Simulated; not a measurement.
Computed results, one entry a study.

```xyz
6
Lattice="3.168 0.000 0.000 -1.584 2.744 0.000 0.000 0.000 26.452" Properties=species:S:1:pos:R:3 subject="Simulated STM of 2H-VSSe, 2 layers, AA" method="plane-wave DFT, LDA, built-in PAW; Tersoff-Hamann images (and 3 further levels or steps)" program="unnamed code" settings_of_one_run="cutoff 420 eV, 24×24×1 k-mesh, Fermi-Dirac occupations, smearing width 0.05 eV, collinear spin, surface 2H-VSSe, 2 layers, AA, biases (-0.8, -2, -3, 0.8, 2, 3) V, heights (3, 4.5) Å, PAW set soft 2, starting moments -0 0.24 0.01 0 -0.27 -0.01 μB" cost="6 runs, 12 min in all on 4 threads of Intel Xeon Platinum 8259CL at 2.50GHz (Skylake/Cascade Lake), shared host (the runs of this entry)" notes="The run is spin-polarised, with a total moment of -0.13 μB a cell (absolute 0.49). The program’s warnings: xc potential rough in thin density. Spin-orbit coupling is left out." work_function="5.96 eV" filled_states_sample_bias_minus_0p8_v_setpoint_the_mean_density_at_3_a="corrugation 0.48 Å, highest over S" filled_states_sample_bias_minus_0p8_v_setpoint_the_mean_density_at_4p5_a="corrugation 0.15 Å, highest over S" filled_states_sample_bias_minus_2_v_setpoint_the_mean_density_at_3_a="corrugation 0.50 Å, highest over S" filled_states_sample_bias_minus_2_v_setpoint_the_mean_density_at_4p5_a="corrugation 0.17 Å, highest over S" filled_states_sample_bias_minus_3_v_setpoint_the_mean_density_at_3_a="corrugation 0.37 Å, highest over S" filled_states_sample_bias_minus_3_v_setpoint_the_mean_density_at_4p5_a="corrugation 0.14 Å, highest over S" empty_states_sample_bias_plus_0p8_v_setpoint_the_mean_density_at_3_a="corrugation 0.21 Å, highest over S" empty_states_sample_bias_plus_0p8_v_setpoint_the_mean_density_at_4p5_a="corrugation 0.039 Å, highest over S" empty_states_sample_bias_plus_2_v_setpoint_the_mean_density_at_3_a="corrugation 0.19 Å, highest over S" empty_states_sample_bias_plus_2_v_setpoint_the_mean_density_at_4p5_a="corrugation 0.039 Å, highest over S" empty_states_sample_bias_plus_3_v_setpoint_the_mean_density_at_3_a="corrugation 0.084 Å, highest over S" empty_states_sample_bias_plus_3_v_setpoint_the_mean_density_at_4p5_a="corrugation 0.019 Å, highest 1.8 Å off the nearest upper atom (S)"
Se    0.000    1.829    8.500
V     0.000    0.000   10.144
S     0.000    1.829   11.527
Se    0.000    1.829   14.925
V     0.000    0.000   16.558
S     0.000    1.829   17.952
```

[Logs are printed without paths, hosts, clocks, repeated set-up lines and the standing remarks that a program may print on its own settings, such as how far it seeks lower states.]

[Hosts, paths, dates, database ids (printed as entryN), source tags and the programs' standing remarks are cut or masked in the printed files.]
